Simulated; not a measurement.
## Phonon-limited resistivity of AlNi in the L11 ordering

Question: is the lattice of AlNi in the L11 ordering stable, and if so, what are its coupling constant and resistivity?

Method: DFT LDA, scalar-relativistic, plane waves, PAW.

The structure was built from a prototype and need not be the compound's stable phase.

## (1) Starting point

It takes space group R-3m (No. 166, trigonal). The conventional cell has a = 2.689 Å, b = 2.689 Å, c = 13.176 Å, α = 90.00°, β = 90.00°, γ = 120.00°. Nearest to Al lie 6 Al at 2.69 Å and 6 Ni at 2.69 Å. Nearest to Ni lie 6 Al at 2.69 Å and 6 Ni at 2.69 Å. Farther neighbours are not listed.

Coordinates:

```cif
data_structure
_symmetry_space_group_name_H-M 'R-3m:H'
_symmetry_Int_Tables_number 166
_cell_length_a 2.6895
_cell_length_b 2.6895
_cell_length_c 13.1756
_cell_angle_alpha 90.000
_cell_angle_beta 90.000
_cell_angle_gamma 120.000
_cell_volume 82.53
loop_
_atom_site_label
_atom_site_type_symbol
_atom_site_symmetry_multiplicity
_atom_site_Wyckoff_symbol
_atom_site_fract_x
_atom_site_fract_y
_atom_site_fract_z
_atom_site_occupancy
Al1 Al 3 a 0.00000 0.00000 0.00000 1
Ni1 Ni 3 b 0.66667 0.33333 0.83333 1
```

## (2) Rough relaxation

The start is far from rest, so a relaxation with loose thresholds does the first part.

Contents of input.yaml:

```yaml
crystal:
  lattice:
    - [3.80346, 1.90173, 1.90173]
    - [1.90173, 3.80346, 1.90173]
    - [1.90173, 1.90173, 3.80346]
  atoms:
    - { symbol: Al, position: [0.0, 0.0, 0.0] }
    - { symbol: Ni, position: [0.5, 0.5, 0.5] }
kpoints:
  mp_grid: { grid: [9, 9, 9] }
hamiltonian:
  xc: lda
scf:
  occupations: { method: gaussian, width: 0.1 }
output:
  forces: true
  stress: true
  eigenvalues: true
relax:
  adjacent_minimum: "off"
  f_tol: 0.05
  max_steps: 80
  cell: { stress_tol: 0.5 }
```

Started as:

```bash
$ dft run input.yaml --threads 4 --pin off --max-ram 8192MiB --backend cpu --events-out ev --progress --plain --runs-dir out
```

Numbers of over 12 decimals in the logs are rounded to 6 here.

What it wrote:

```text
The last accepted step is kept in <dir> (removed where the run ends without a failure and the disk answers)
basis.fft_grid_basis auto: the FFT boxes are laid along the combinations [[1, 0, -1], [0, 1, -1], [0, 0, 1]] of the cell's own vectors, 2.689, 2.689 and 4.658 Å long. The dense box has 18×18×32 points. Along the cell's own vectors, as sized, it would have 32×32×32, 3.16 times as many. Of the 12 symmetry operations that the crystal satisfies within crystal.symmetry.tolerance (time reversal apart; of a slab, those that [...]
Engine: dft, aarch64-unknown-linux-gnu
Pseudopotentials: kind: paw
Pseudopotential: Al, paw, valence charge 3, recommended cutoff 420 eV (normal), Al.paw
Pseudopotential: Ni, paw, valence charge 18, recommended cutoff 420 eV (normal), Ni.paw
Functional definition: SPW92
  exchange = slater_x
  correlation = pw_c
Crystal: 2 atoms, lattice volume = 27.511 Å³
Basis set: ecut = 420 eV, 549 PW (Γ), FFT grids on a1−a3, a2−a3, a3
Bands: 15, of which v1, the nominal top of the filled ones, is band 11 counted from 1 (10 counted from 0)
Symmetry: 12 space group operations
Space group: R-3m (ITA 166), of the structure as read, at distance tolerance 3.0e-5 Å
k-points: 85 of 729
Non-local potential: Al, projectors of the file, l = 0: 2, l = 1: 2, l = 2: 1
Non-local potential: Ni, projectors of the file, l = 0: 3, l = 1: 2, l = 2: 3, l = 3: 1
PAW form: soft (Blöchl's): semilocal exchange-correlation on the pseudo side does not see the compensation charge
PAW frozen core: Al, regenerated for the run's functional, and the local potential with it (the file was generated under x = pbe(κ = 0.804, μ = 0.219515), c = pbe(β = 0.066725))
PAW frozen core: Ni, regenerated for the run's functional, and the local potential with it (the file was generated under x = pbe(κ = 0.804, μ = 0.219515), c = pbe(β = 0.066725))
PAW one-centre angular grid: Al, 110 points (default); XC on 64 Gauss nodes
PAW one-centre angular grid: Ni, 590 points (default); XC on 64 Gauss nodes
Initial density: superposition of atomic densities (neutral atoms: chi_scale 0, normalization atom), corrected by the library's trained network
Initial wavefunctions: pseudopotential atomic-orbital guess
Functional: x = slater, c = lda
SCF iter   1: F=—  HF=-6286.641028 eV  |F-HF|=—  |Δ(HF+E_count)|=         —  Δρ=1.36e-2  dr2=2.14e-2  ethr=1.77e-3  ⟨swp⟩=4.6  Hψ=5991  notcnv=0
preconditioner: auto → none  [metal: Δε(μ)=0.029 eV  Ē_g=8.398 eV  σ=0.100 eV  W_gap=0.16  n_scr=2 (ndim 8)  ℏωp=25.5 eV  f_vac=0.000  D(μ)=1.49/eV (n_scr^D=16)  sad-step TF]
SCF iter   2: F=—  HF=-6286.637712 eV  |F-HF|=—  |Δ(HF+E_count)|=   3.32e-3  Δρ=2.69e-3  dr2=2.99e-3  ethr=1.02e-4  ⟨swp⟩=2.6  Hψ=2699  notcnv=0  defer=7
SCF iter   3: F=—  HF=-6286.637308 eV  |F-HF|=—  |Δ(HF+E_count)|=   4.04e-4  Δρ=1.41e-3  dr2=6.67e-4  ethr=1.42e-5  ⟨swp⟩=1.0  Hψ=1258  notcnv=0  defer=7
SCF iter   4: F=—  HF=-6286.637215 eV  |F-HF|=—  |Δ(HF+E_count)|=   9.28e-5  Δρ=3.90e-4  dr2=1.82e-5  ethr=3.17e-6  ⟨swp⟩=1.1  Hψ=1298  notcnv=0  defer=7
SCF iter   5: F=—  HF=-6286.637206 eV  |F-HF|=—  |Δ(HF+E_count)|=   9.12e-6  Δρ=3.43e-5  dr2=9.33e-8  ethr=8.69e-8  ⟨swp⟩=2.0  Hψ=1841  notcnv=0  defer=7
SCF iter   6: F=-6286.637206 eV  HF=-6286.637206 eV  |F-HF|=7.23e-9  |Δ(HF+E_count)|=   1.38e-8  Δρ=8.54e-6  dr2=8.89e-9  ethr=4.44e-10  ⟨swp⟩=3.8  Hψ=5352  notcnv=0
SCF 1 converged in 6 iterations: F = -6286.637206 eV  dr2 = 8.89e-9
  greatest PAW one-centre occupation: 1.002 electrons in one spin orbital (limit 2), on the Ni atom at site 1 (counted from 0), in its partial waves of l = 1
relax step   1: F+E_penalty+E_count = -6286.63720597 eV  Δ(F+E_penalty+E_count) = +0.000e0 eV  max|allowed force component| = 6.079e-28 eV/Å  Δτ_max = 0.0000 Å  P = -18.445 GPa  Ω = 27.511 Å³  (6 SCF iters, dr2 threshold 1.00e-7 eV, accepted)
Crystal: 2 atoms, lattice volume = 25.642 Å³
Basis set: ecut = 420 eV, 523 PW (Γ), FFT grids on a1−a3, a2−a3, a3
Initial density: handed on by an earlier stage of this run
Initial wavefunctions: those handed on with the density
iter 1 solved again at ethr=3.52e-5 eV; its pass at ethr=3.10e-3 eV (dr2=7.39e-3 eV) is discarded
SCF iter   1: F=—  HF=-6286.926896 eV  |F-HF|=—  |Δ(HF+E_count)|=         —  Δρ=7.02e-3  dr2=8.01e-3  ethr=3.52e-5  ⟨swp⟩=2.0  Hψ=9087  notcnv=0
preconditioner: auto → none  [metal: Δε(μ)=0.013 eV  Ē_g=8.954 eV  σ=0.100 eV  W_gap=0.07  n_scr=2 (ndim 8)  ℏωp=26.4 eV  f_vac=0.000  D(μ)=1.32/eV (n_scr^D=16)]
SCF iter   2: F=—  HF=-6286.923601 eV  |F-HF|=—  |Δ(HF+E_count)|=   3.29e-3  Δρ=2.22e-3  dr2=7.03e-4  ethr=3.52e-5  ⟨swp⟩=2.0  Hψ=1786  notcnv=0
SCF iter   3: F=—  HF=-6286.923233 eV  |F-HF|=—  |Δ(HF+E_count)|=   3.68e-4  Δρ=7.07e-4  dr2=1.04e-4  ethr=3.35e-6  ⟨swp⟩=2.2  Hψ=1659  notcnv=0
SCF iter   4: F=—  HF=-6286.923151 eV  |F-HF|=—  |Δ(HF+E_count)|=   8.18e-5  Δρ=1.84e-4  dr2=5.23e-6  ethr=4.97e-7  ⟨swp⟩=2.5  Hψ=1830  notcnv=0
SCF iter   5: F=—  HF=-6286.923150 eV  |F-HF|=—  |Δ(HF+E_count)|=   5.12e-7  Δρ=4.85e-5  dr2=3.04e-7  ethr=2.49e-8  ⟨swp⟩=1.5  Hψ=1375  notcnv=0
SCF iter   6: F=-6286.923150 eV  HF=-6286.923150 eV  |F-HF|=8.33e-10  |Δ(HF+E_count)|=   8.27e-8  Δρ=3.11e-6  dr2=1.03e-9  ethr=9.52e-10  ⟨swp⟩=6.1  Hψ=6277  notcnv=0
SCF 2 converged in 6 iterations: F = -6286.923150 eV  dr2 = 1.03e-9
relax step   2: F+E_penalty+E_count = -6286.92315022 eV  Δ(F+E_penalty+E_count) = -2.859e-1 eV  max|allowed force component| = 4.744e-28 eV/Å  Δτ_max = 0.0000 Å  P = -12.192 GPa  Ω = 25.642 Å³  energy of the carried Pulay correction = +9.762e-4 eV  (6 SCF iters, dr2 threshold 2.00e-7 eV, accepted)
Crystal: 2 atoms, lattice volume = 24.125 Å³
Basis set: ecut = 420 eV, 475 PW (Γ), FFT grids on a1−a3, a2−a3, a3
iter 1 solved again at ethr=2.83e-5 eV; its pass at ethr=3.10e-3 eV (dr2=5.95e-3 eV) is discarded
SCF iter   1: F=—  HF=-6287.096311 eV  |F-HF|=—  |Δ(HF+E_count)|=         —  Δρ=5.63e-3  dr2=5.97e-3  ethr=2.83e-5  ⟨swp⟩=2.0  Hψ=9905  notcnv=0
preconditioner: auto → none  [metal: Δε(μ)=0.079 eV  Ē_g=9.462 eV  σ=0.100 eV  W_gap=0.42  n_scr=2 (ndim 8)  ℏωp=27.3 eV  f_vac=0.000  D(μ)=0.83/eV (n_scr^D=2)]
SCF iter   2: F=—  HF=-6287.093581 eV  |F-HF|=—  |Δ(HF+E_count)|=   2.73e-3  Δρ=2.36e-3  dr2=9.54e-4  ethr=2.83e-5  ⟨swp⟩=2.0  Hψ=1732  notcnv=0
SCF iter   3: F=—  HF=-6287.093178 eV  |F-HF|=—  |Δ(HF+E_count)|=   4.03e-4  Δρ=6.69e-4  dr2=9.79e-5  ethr=4.54e-6  ⟨swp⟩=2.4  Hψ=1704  notcnv=0
SCF iter   4: F=—  HF=-6287.093131 eV  |F-HF|=—  |Δ(HF+E_count)|=   4.66e-5  Δρ=1.52e-4  dr2=3.00e-6  ethr=4.66e-7  ⟨swp⟩=2.5  Hψ=2032  notcnv=0
iter 5 did not close the SCF: its close was put off for the readings that it lacked (scf_convergence_deferred on its scf_iter line)
SCF iter   5: F=-6287.093131 eV  HF=-6287.093131 eV  |F-HF|=4.28e-8  |Δ(HF+E_count)|=   9.92e-8  Δρ=2.30e-5  dr2=5.93e-8  ethr=1.43e-8  ⟨swp⟩=2.2  Hψ=1964  notcnv=0
SCF iter   6: F=-6287.093131 eV  HF=-6287.093131 eV  |F-HF|=5.66e-10  |Δ(HF+E_count)|=   2.14e-8  Δρ=2.00e-6  dr2=6.09e-10  ethr=2.82e-10  ⟨swp⟩=4.9  Hψ=6901  notcnv=0
SCF 3 converged in 6 iterations: F = -6287.093131 eV  dr2 = 6.09e-10
relax step   3: F+E_penalty+E_count = -6287.09313096 eV  Δ(F+E_penalty+E_count) = -1.700e-1 eV  max|allowed force component| = 2.697e-28 eV/Å  Δτ_max = 0.0000 Å  P = -4.105 GPa  Ω = 24.125 Å³  energy of the carried Pulay correction = +1.826e-3 eV  (6 SCF iters, dr2 threshold 2.00e-7 eV, accepted)
[...]
relax step   4: F+E_penalty+E_count = -6287.12393651 eV  Δ(F+E_penalty+E_count) = -3.081e-2 eV  max|allowed force component| = 3.387e-28 eV/Å  Δτ_max = 0.0000 Å  P = +3.957 GPa  Ω = 23.147 Å³  energy of the carried Pulay correction = +2.414e-3 eV  (6 SCF iters, dr2 threshold 2.00e-7 eV, accepted)
[...]
relax step   5: F+E_penalty+E_count = -6287.13103395 eV  Δ(F+E_penalty+E_count) = -7.097e-3 eV  max|allowed force component| = 2.030e-28 eV/Å  Δτ_max = 0.0000 Å  P = -0.221 GPa  Ω = 23.669 Å³  energy of the carried Pulay correction = +2.112e-3 eV  (6 SCF iters, dr2 threshold 2.00e-7 eV, accepted)
Initial wavefunctions: pseudopotential atomic-orbital guess (no wavefunctions were taken with the density)
iter 1 solved again at ethr=4.66e-8 eV; its pass at ethr=3.10e-3 eV (dr2=9.78e-6 eV) is discarded
SCF iter   1: F=—  HF=-6287.130040 eV  |F-HF|=—  |Δ(HF+E_count)|=         —  Δρ=2.29e-4  dr2=2.64e-6  ethr=4.66e-8  ⟨swp⟩=3.0  Hψ=9685  notcnv=0
preconditioner: auto → none  [insulator: Δε(μ)=0.153 eV  Ē_g=9.615 eV  σ=0.100 eV  W_gap=0.52  n_scr=2 (ndim 8)  ℏωp=27.5 eV  f_vac=0.000  D(μ)=0.68/eV (n_scr^D=2)  ε∞_Penn≈9.2]
SCF iter   2: F=—  HF=-6287.130037 eV  |F-HF|=—  |Δ(HF+E_count)|=   2.92e-6  Δρ=1.03e-4  dr2=4.66e-7  ethr=1.26e-8  ⟨swp⟩=1.0  Hψ=1275  notcnv=0
SCF iter   3: F=—  HF=-6287.130044 eV  |F-HF|=—  |Δ(HF+E_count)|=   7.20e-6  Δρ=2.23e-5  dr2=5.91e-8  ethr=2.22e-9  ⟨swp⟩=2.0  Hψ=2176  notcnv=0
iter 4 did not close the SCF: its close was put off for the readings that it lacked (scf_convergence_deferred on its scf_iter line)
SCF iter   4: F=-6287.130044 eV  HF=-6287.130044 eV  |F-HF|=2.36e-11  |Δ(HF+E_count)|=   1.31e-8  Δρ=1.61e-6  dr2=1.12e-10  ethr=2.81e-10  ⟨swp⟩=2.1  Hψ=1759  notcnv=0
iter 5 did not close the SCF: its close was put off for the readings that it lacked (scf_convergence_deferred on its scf_iter line)
SCF iter   5: F=-6287.130044 eV  HF=-6287.130044 eV  |F-HF|=7.28e-12  |Δ(HF+E_count)|=  7.28e-12  Δρ=2.94e-7  dr2=6.24e-12  ethr=1.00e-12  ⟨swp⟩=2.5  Hψ=2135  notcnv=0
SCF iter   6: F=-6287.130044 eV  HF=-6287.130044 eV  |F-HF|=2.73e-12  |Δ(HF+E_count)|=  3.64e-12  Δρ=2.01e-8  dr2=2.59e-14  ethr=1.00e-12  ⟨swp⟩=2.2  Hψ=3682  notcnv=0
SCF 6 converged in 6 iterations: F = -6287.130044 eV  dr2 = 2.59e-14
relax step   6: F+E_penalty+E_count = -6287.13004399 eV  Δ(F+E_penalty+E_count) = +9.900e-4 eV  max|allowed force component| = 2.030e-28 eV/Å  Δτ_max = 0.0000 Å  P = -0.259 GPa  Ω = 23.669 Å³  stress off target by 3.08e-1 GPa  SCF on the basis re-selected at this cell (its energy is not comparable with the rows above)  (6 SCF iters)
basis re-selected at this cell: Δ(F+E_penalty+E_count) = +9.900e-4 eV, ΔP = -0.038 GPa vs the last step (what re-selecting the basis moved, of the pressure what is left beyond the Pulay correction that the steps carried, after the strain that the cell walked since its last selection, with what the two solves' SCF thresholds leave and, on support functions, any second-order correction that the steps lacked; it is no measure of the basis error at this ecutwfc). The dense FFT grid was sized anew with the basis: this SCF ran on 18×18×30 points, the steps before it on 18×18×32, so part of this shift can come from that change (see relax.cell in the input reference). [rest of the remark cut]
SCF converged after 6 iterations
Free energy (F): -6287.130044 eV
Harris-Foulkes:  -6287.130044 eV  (|F-HF|=2.73e-12)
Internal energy: -6287.126634 eV  (E = F + TS)
E sigma→0 (E₀):  -6287.128339 eV
Entropy (-TS):   -0.003410 eV (-1.705 meV/atom)
Fermi energy:    13.606282 eV
--- Per-component energies (eV) ---
  E_band       = -336.224718
  E_kinetic    = 312.179292
  E_local      = -4624.818067  (includes V_loc(G=0)·N_el)
  E_nonlocal   = 651.392075
  E_hartree    = 2000.321878
  E_xc         = -125.898601
  E_vxc        = -141.305608  (∫ρ·V_xc dr)
  E_paw        = -2009.084531  (= ΣΔE_a)
  E_vpaw       = -534.316610  (= ΣTr[D̂ρ^β])
  E_aug_tail   = 0.000433  (compensation charges beyond the density's cutoff)
  E_ewald      = -2491.708951
  E_core_change = 0.489837  (= ΣΔE_core)
  E_smearing   = -0.003410  (= −TS)
  E_closure    = 0.000000  (closes the sum)
  Σ components = -6287.130044   (vs F -6287.130044, Δ=0.00e0)
--- Forces (eV/Å), atoms counted from 1 ---
  atom   1  Al    -0.00000000     0.00000000    -0.00000000
  atom   2  Ni     0.00000000    -0.00000000    -0.00000000
  max |Σ_I F_I| component: 4.02e-28 eV/Å
--- Stress (GPa, compression-positive) ---
       -0.259287       0.049042       0.049042
        0.049042      -0.259287       0.049042
        0.049042       0.049042      -0.259287
  P = ⅓ Tr σ = -0.2593 GPa (-2.593 kbar)
--- Band table (eV; the first three rows and the last of 85) ---
  k-point 0: bands = [... 7 lower, 11.8137, 11.9361, 12.2563, 12.2563, 16.5617, 28.2187, 28.2187, 28.7459]
  k-point 1: bands = [... 7 lower, 11.7304, 11.9460, 12.2189, 13.0888, 16.8035, 24.4596, 26.5607, 28.3220]
  k-point 2: bands = [... 7 lower, 11.4599, 12.0757, 12.3491, 14.0745, 17.5055, 20.4371, 25.2426, 25.6380]
  k-point 84: bands = [... 7 lower, 11.6779, 11.9387, 12.2530, 12.2904, 23.3024, 24.4032, 25.7703, 28.1317]
--- Relaxed structure (5 steps of the walk, 5 accepted, 1 SCFs on fresh bases) ---
  F+E_penalty+E_count = -6287.13004399 eV   max|allowed force component| = 2.030e-28 eV/Å   (the final SCF, on the basis selected at the relaxed cell)
  cell:  # Å, volume = 23.6686 Å³
    - [3.461964, 1.567943, 1.567943]
    - [1.567943, 3.461964, 1.567943]
    - [1.567943, 1.567943, 3.461964]
  atoms:
    - { symbol: Al, position: [0, 0, 0] }
    - { symbol: Ni, position: [0.500000, 0.500000, 0.500000] }
```

The job ended after 3.6 s (4 threads of Arm Neoverse V2, shared host; peak memory 0.32 GiB).

Step by step:

| step | energy less that of the first step (eV) | largest force component (eV/Å) | pressure (GPa) | volume (Å³) |
| --- | --- | --- | --- | --- |
| 1 | 0.0000 | 0.0000 | -18.44 | 27.51 |
| 2 | -0.2859 | 0.0000 | -12.19 | 25.64 |
| 3 | -0.4559 | 0.0000 | -4.10 | 24.13 |
| 4 | -0.4867 | 0.0000 | 3.96 | 23.15 |
| 5 | -0.4938 | 0.0000 | -0.22 | 23.67 |
| 6* | -0.4928 | 0.0000 | -0.26 | 23.67 |

Relaxation steps marked * repeat the geometry before them on a plane-wave basis chosen anew for their cell, so energy and pressure can jump there.

Forces are held to the 12 operations that the run works with; a distortion that breaks them can't arise in this run.

| cell as run | before | after | change |
| --- | --- | --- | --- |
| a (Å) | 4.658 | 4.111 | -11.7 % |
| b (Å) | 4.658 | 4.111 | -11.7 % |
| c (Å) | 4.658 | 4.111 | -11.7 % |
| α (°) | 33.56 | 38.02 | +13.3 % |
| β (°) | 33.56 | 38.02 | +13.3 % |
| γ (°) | 33.56 | 38.02 | +13.3 % |
| volume (Å³/atom) | 13.76 | 11.83 | -14.0 % |

The relaxed structure:

```xyz
2
Lattice="3.4620 1.5679 1.5679 1.5679 3.4620 1.5679 1.5679 1.5679 3.4620" Properties=species:S:1:pos:R:3 pbc="T T T"
Al    0.0000    0.0000    0.0000
Ni    3.2989    3.2989    3.2989
```

Numbers from this step:

| Quantity | Value |
| --- | --- |
| pressure | -0.2593 GPa |
| volume per atom | 11.83 Å³ |
| metallic on mesh | yes |
| gap on the k-mesh | 0 eV |

The largest force is now zero by symmetry and the largest stress component 0.26 GPa.

[end of part 1 of 5]

[Logs are printed without paths, hosts, clocks, repeated set-up lines and the standing remarks that a program may print on its own settings, such as how far it seeks lower states.]

[Hosts, paths, dates, database ids (printed as entryN), source tags and the programs' standing remarks are cut or masked in the printed files.]
